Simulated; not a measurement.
# A single-molecule junction: (CH2)4 chain with amine ends, between Au (111) faces with adatoms

Where do the molecule's levels lie against the Fermi level, and what passes?

Main program and level: unnamed code; DFT PBE, plane waves, PAW; relaxation of a junction, electrodes held but for their tips, in the first sound run; inputs show where later runs differ.

### 1. Set-up

The cell holds 92 atoms: 74 Au, 2 N, 4 C and 12 H. Cell: a = 8.825 Å, b = 8.825 Å, c = 31.168 Å, α = 90.0°, β = 90.0°, γ = 60.0°. Electrodes: Au (111) 3x3 face with an adatom; the apex atoms were set 9.888 Å apart; the free molecule is NCCCCN. Regions: lower lead, 37 atoms (37 Au); bridge, 18 atoms (2 N, 4 C and 12 H); upper lead, 37 atoms (37 Au). The structure is stacked along c, and the current runs across the ab planes.

### 2. Relaxation of the scattering region

The bridge and the electrodes' tips relax, while 72 atoms stay at the lead's spacing, so that the ends still repeat as a lead.

The input, input.yaml:

```yaml
crystal:
  lattice:
    - [8.8246926292, 0.0, 0.0]
    - [4.4123463146, 7.6424079975, 0.0]
    - [0.0, 0.0, 31.1681523076]
  atoms:
    - { symbol: Au, position: [0.722222222, 0.722222222, 0.0] }
    - { symbol: Au, position: [0.722222222, 0.055555556, 0.0] }
    - { symbol: Au, position: [0.722222222, 0.388888889, 0.0] }
    - { symbol: Au, position: [0.055555556, 0.722222222, 0.0] }
    - { symbol: Au, position: [0.055555556, 0.055555556, 0.0] }
    - { symbol: Au, position: [0.055555556, 0.388888889, 0.0] }
    - { symbol: Au, position: [0.388888889, 0.722222222, 0.0] }
    - { symbol: Au, position: [0.388888889, 0.055555556, 0.0] }
    - { symbol: Au, position: [0.388888889, 0.388888889, 0.0] }
    - { symbol: Au, position: [0.833333333, 0.833333333, 0.077058694] }
    - { symbol: Au, position: [0.833333333, 0.166666667, 0.077058694] }
    - { symbol: Au, position: [0.833333333, 0.5, 0.077058694] }
    - { symbol: Au, position: [0.166666667, 0.833333333, 0.077058694] }
    - { symbol: Au, position: [0.166666667, 0.166666667, 0.077058694] }
    - { symbol: Au, position: [0.166666667, 0.5, 0.077058694] }
    - { symbol: Au, position: [0.5, 0.833333333, 0.077058694] }
    - { symbol: Au, position: [0.5, 0.166666667, 0.077058694] }
    - { symbol: Au, position: [0.5, 0.5, 0.077058694] }
    - { symbol: Au, position: [0.944444444, 0.944444444, 0.154117389] }
    - { symbol: Au, position: [0.944444444, 0.277777778, 0.154117389] }
    - { symbol: Au, position: [0.944444444, 0.611111111, 0.154117389] }
    - { symbol: Au, position: [0.277777778, 0.944444444, 0.154117389] }
    - { symbol: Au, position: [0.277777778, 0.277777778, 0.154117389] }
    - { symbol: Au, position: [0.277777778, 0.611111111, 0.154117389] }
    - { symbol: Au, position: [0.611111111, 0.944444444, 0.154117389] }
    - { symbol: Au, position: [0.611111111, 0.277777778, 0.154117389] }
    - { symbol: Au, position: [0.611111111, 0.611111111, 0.154117389] }
    - { symbol: Au, position: [0.055555556, 0.055555556, 0.231176083] }
    - { symbol: Au, position: [0.055555556, 0.388888889, 0.231176083] }
    - { symbol: Au, position: [0.055555556, 0.722222222, 0.231176083] }
[... 7 lines left out ...]
    - { symbol: "N", position: [0.38860867, 0.500001719, 0.366521768] }
    - { symbol: C, position: [0.50666703, 0.500002803, 0.399250463] }
    - { symbol: C, position: [0.438117884, 0.500003872, 0.444269902] }
    - { symbol: C, position: [0.561878443, 0.500003593, 0.478671432] }
    - { symbol: C, position: [0.493329801, 0.500003723, 0.523690872] }
    - { symbol: "N", position: [0.611389493, 0.500002185, 0.556419554] }
    - { symbol: H, position: [0.267181131, 0.606480544, 0.370465915] }
    - { symbol: H, position: [0.373660132, 0.393523035, 0.37046631] }
    - { symbol: H, position: [0.636213715, 0.384550424, 0.394756403] }
    - { symbol: H, position: [0.520761148, 0.61545512, 0.394756057] }
    - { symbol: H, position: [0.423479749, 0.384495012, 0.448421576] }
    - { symbol: H, position: [0.30797134, 0.615513625, 0.448421383] }
    - { symbol: H, position: [0.576516272, 0.615512683, 0.474519857] }
    - { symbol: H, position: [0.692025074, 0.384494064, 0.474519846] }
    - { symbol: H, position: [0.479234467, 0.384552002, 0.528185022] }
    - { symbol: H, position: [0.363783713, 0.615456661, 0.528185183] }
    - { symbol: H, position: [0.732816739, 0.39352334, 0.552475011] }
    - { symbol: H, position: [0.626338263, 0.606481014, 0.552475479] }
[... 29 lines left out ...]
    - { symbol: Au, position: [0.611111111, 0.944444444, 0.922941306] }
    - { symbol: Au, position: [0.611111111, 0.277777778, 0.922941306] }
    - { symbol: Au, position: [0.944444444, 0.611111111, 0.922941306] }
    - { symbol: Au, position: [0.944444444, 0.944444444, 0.922941306] }
    - { symbol: Au, position: [0.944444444, 0.277777778, 0.922941306] }
    - { symbol: Au, position: [0.277777778, 0.611111111, 0.922941306] }
    - { symbol: Au, position: [0.277777778, 0.944444444, 0.922941306] }
    - { symbol: Au, position: [0.277777778, 0.277777778, 0.922941306] }
kpoints:
  mp_grid: { grid: [2, 2, 1] }
scf:
  occupations: { method: fermi_dirac, width: 0.1 }
hamiltonian:
  xc: pbe
relax:
  constraints:
    - { sites: [0, 1, 2, 3, 4, 5, 6, 7, 8, 9, 10, 11, 12, 13, 14, 15, 16, 17, 18, 19, 20, 21, 22, 23, 24, 25, 26, 27, 28, 29, 30, 31, 32, 33, 34, 35, 56, 57, 58, 59, 60, 61, 62, 63, 64, 65, 66, 67, 68, 69, 70, 71, 72, 73, 74, 75, 76, 77, 78, 79, 80, 81, 82, 83, 84, 85, 86, 87, 88, 89, 90, 91] }
  f_tol: 0.05
  max_steps: 35
```

Started as:

```sh
> dft run input.yaml --threads 16 --pin off --max-ram 61440MiB --backend cuda --events-out ev --progress --plain --runs-dir out
```

Numbers of over 12 decimals in the logs are rounded to 6 here.

Output:

```text
Warning: the atoms were moved onto the symmetric positions of the space group found under crystal.symmetry.tolerance 1.0e-5 (fractional; no operation is sought that the atoms, as they stand in a round, miss by more than twice it, and no atom is moved by as much as it), and the run uses the moved positions. Before a round's move an operation carried an atom to 4.98e-5 Å from where it should land, the largest such dist [...]
[...]
SCF 1 converged in 7 iterations: F = -975006.978694 eV  dr2 = 1.33e-5
[...]
relax step   2: F+E_penalty+E_count = -975007.08791876 eV  Δ(F+E_penalty+E_count) = -1.092e-1 eV  max|allowed force component| = 9.470e-1 eV/Å  Δτ_max = 0.1917 Å  (6 SCF iters, dr2 threshold 4.77e-5 eV, accepted)
[...]
SCF 4 converged in 7 iterations: F = -975007.170762 eV  dr2 = 3.94e-8
[...]
relax step   5: F+E_penalty+E_count = -975007.18065017 eV  Δ(F+E_penalty+E_count) = -6.758e-3 eV  max|allowed force component| = 4.233e-2 eV/Å  Δτ_max = 0.0240 Å  (7 SCF iters, accepted)
[...]
SCF 7 converged in 6 iterations: F = -975007.186269 eV  dr2 = 6.54e-8
[...]
relax step   8: F+E_penalty+E_count = -975007.18817049 eV  Δ(F+E_penalty+E_count) = -1.901e-3 eV  max|allowed force component| = 8.482e-2 eV/Å  Δτ_max = 0.1304 Å  (7 SCF iters, accepted)
[...]
relax step  11: F+E_penalty+E_count = -975007.19267805 eV  Δ(F+E_penalty+E_count) = -1.150e-3 eV  max|allowed force component| = 5.410e-2 eV/Å  Δτ_max = 0.0368 Å  (6 SCF iters, accepted)
[...]
SCF 13 converged in 7 iterations: F = -975007.194942 eV  dr2 = 3.30e-9
[...]
relax step  14: F+E_penalty+E_count = -975007.19589701 eV  Δ(F+E_penalty+E_count) = -9.548e-4 eV  max|allowed force component| = 5.676e-2 eV/Å  Δτ_max = 0.0198 Å  (5 SCF iters, dr2 threshold 5.82e-6 eV, accepted)
[...]
SCF 16 converged in 7 iterations: F = -975007.197838 eV  dr2 = 6.65e-9
[...]
- { symbol: Au, position: [0.388889, 0.722222, 0.231176] }
    - { symbol: Au, position: [0.722222, 0.055556, 0.231176] }
    - { symbol: Au, position: [0.722222, 0.388889, 0.231176] }
    - { symbol: Au, position: [0.722222, 0.722222, 0.231176] }
    - { symbol: Au, position: [0.514920, 0.492034, 0.299621] }
    - { symbol: N, position: [0.389833, 0.540157, 0.363627] }
    - { symbol: C, position: [0.513626, 0.498676, 0.399454] }
    - { symbol: C, position: [0.432093, 0.523191, 0.443755] }
    - { symbol: C, position: [0.567907, 0.476809, 0.479186] }
    - { symbol: C, position: [0.486374, 0.501324, 0.523487] }
    - { symbol: N, position: [0.610167, 0.459843, 0.559315] }
    - { symbol: H, position: [0.292624, 0.668559, 0.364237] }
    - { symbol: H, position: [0.330333, 0.466048, 0.364870] }
    - { symbol: H, position: [0.619431, 0.362536, 0.395152] }
    - { symbol: H, position: [0.573507, 0.581374, 0.395712] }
    - { symbol: H, position: [0.371289, 0.440586, 0.446793] }
    - { symbol: H, position: [0.325779, 0.659967, 0.447638] }
    - { symbol: H, position: [0.628711, 0.559414, 0.476148] }
    - { symbol: H, position: [0.674221, 0.340033, 0.475304] }
    - { symbol: H, position: [0.426493, 0.418626, 0.527229] }
    - { symbol: H, position: [0.380569, 0.637464, 0.527790] }
    - { symbol: H, position: [0.707376, 0.331441, 0.558704] }
    - { symbol: H, position: [0.669667, 0.533952, 0.558072] }
    - { symbol: Au, position: [0.485080, 0.507966, 0.623321] }
    - { symbol: Au, position: [0.277778, 0.277777778, 0.691765] }
    - { symbol: Au, position: [0.277778, 0.611111111, 0.691765] }
    - { symbol: Au, position: [0.277777778, 0.944444444, 0.691765] }
    - { symbol: Au, position: [0.611111111, 0.277777778, 0.691765] }
    - { symbol: Au, position: [0.611111, 0.611111111, 0.691765] }
    - { symbol: Au, position: [0.611111111, 0.944444444, 0.691765] }
    - { symbol: Au, position: [0.944444, 0.277777778, 0.691765] }
    - { symbol: Au, position: [0.944444, 0.611111111, 0.691765] }
    - { symbol: Au, position: [0.944444, 0.944444444, 0.691765] }
    - { symbol: Au, position: [0.388889, 0.388889, 0.768824] }
    - { symbol: Au, position: [0.388889, 0.722222, 0.768824] }
    - { symbol: Au, position: [0.388889, 0.055556, 0.768824] }
    - { symbol: Au, position: [0.722222, 0.388889, 0.768824] }
    - { symbol: Au, position: [0.722222, 0.722222, 0.768824] }
    - { symbol: Au, position: [0.722222, 0.055556, 0.768824] }
    - { symbol: Au, position: [0.055556, 0.388889, 0.768824] }
    - { symbol: Au, position: [0.055556, 0.722222, 0.768824] }
    - { symbol: Au, position: [0.055556, 0.055556, 0.768824] }
    - { symbol: Au, position: [0.5, 0.500000, 0.845883] }
    - { symbol: Au, position: [0.500000, 0.833333333, 0.845883] }
    - { symbol: Au, position: [0.5, 0.166667, 0.845883] }
    - { symbol: Au, position: [0.833333, 0.500000, 0.845883] }
    - { symbol: Au, position: [0.833333, 0.833333333, 0.845883] }
    - { symbol: Au, position: [0.833333, 0.166667, 0.845883] }
    - { symbol: Au, position: [0.166667, 0.500000, 0.845883] }
    - { symbol: Au, position: [0.166667, 0.833333333, 0.845883] }
    - { symbol: Au, position: [0.166666667, 0.166667, 0.845883] }
    - { symbol: Au, position: [0.611111, 0.611111111, 0.922941] }
    - { symbol: Au, position: [0.611111111, 0.944444444, 0.922941] }
    - { symbol: Au, position: [0.611111111, 0.277777778, 0.922941] }
    - { symbol: Au, position: [0.944444, 0.611111111, 0.922941] }
    - { symbol: Au, position: [0.944444, 0.944444444, 0.922941] }
    - { symbol: Au, position: [0.944444, 0.277777778, 0.922941] }
    - { symbol: Au, position: [0.277778, 0.611111111, 0.922941] }
    - { symbol: Au, position: [0.277777778, 0.944444444, 0.922941] }
    - { symbol: Au, position: [0.277778, 0.277777778, 0.922941] }
```

Run time: 27 s. Hardware: 1 × NVIDIA GB200 with 16 threads of Arm Neoverse V2, shared host; peak memory 1.9 GiB; 82 s of CPU time.

Relaxation path:

```tsv
step	energy less that of the first step (eV)	largest force component (eV/Å)
1	0.0000	0.8739
2	-0.1092	0.9470
3	-0.1952	0.1488
4	-0.1921	0.3535
5	-0.2020	0.0423
6	-0.2057	0.0586
7	-0.2076	0.0133
8	-0.2095	0.0848
9	-0.2109	0.0502
10	-0.2128	0.0606
11	-0.2140	0.0541
12	-0.2154	0.0551
13	-0.2162	0.0763
14	-0.2172	0.0568
15	-0.2182	0.0334
16	-0.2191	0.0493
```

Relaxation step 4 was tried and not accepted.

The atoms that moved most (Å):

```tsv
atom	dx	dy	dz	length
H54	-0.498	-0.474	0.194	0.715
H44	0.498	0.474	-0.194	0.715
H55	0.062	-0.554	0.174	0.584
H45	-0.062	0.554	-0.174	0.584
H51	-0.353	-0.340	0.024	0.491
H49	0.353	0.340	-0.024	0.491
H50	0.213	-0.429	0.051	0.481
H48	-0.213	0.429	-0.051	0.481
```

Numbers from this step:

| Quantity | Value |
| --- | --- |
| energy at zero smearing | -975006.5974 eV |

The largest force component on a free atom ends at 0.049 eV/Å, under the limit of 0.05. The apex atoms end 10.09 Å apart, and their nearest bridge atoms lie at 2.22 Å (Au–N) and 2.22 Å (Au–N).

(Part 1 of 3 ends here.)

[Logs are printed without paths, hosts, clocks, repeated set-up lines and the standing remarks that a program may print on its own settings, such as how far it seeks lower states.]

[Hosts, paths, dates, database ids (printed as entryN), source tags and the programs' standing remarks are cut or masked in the printed files.]
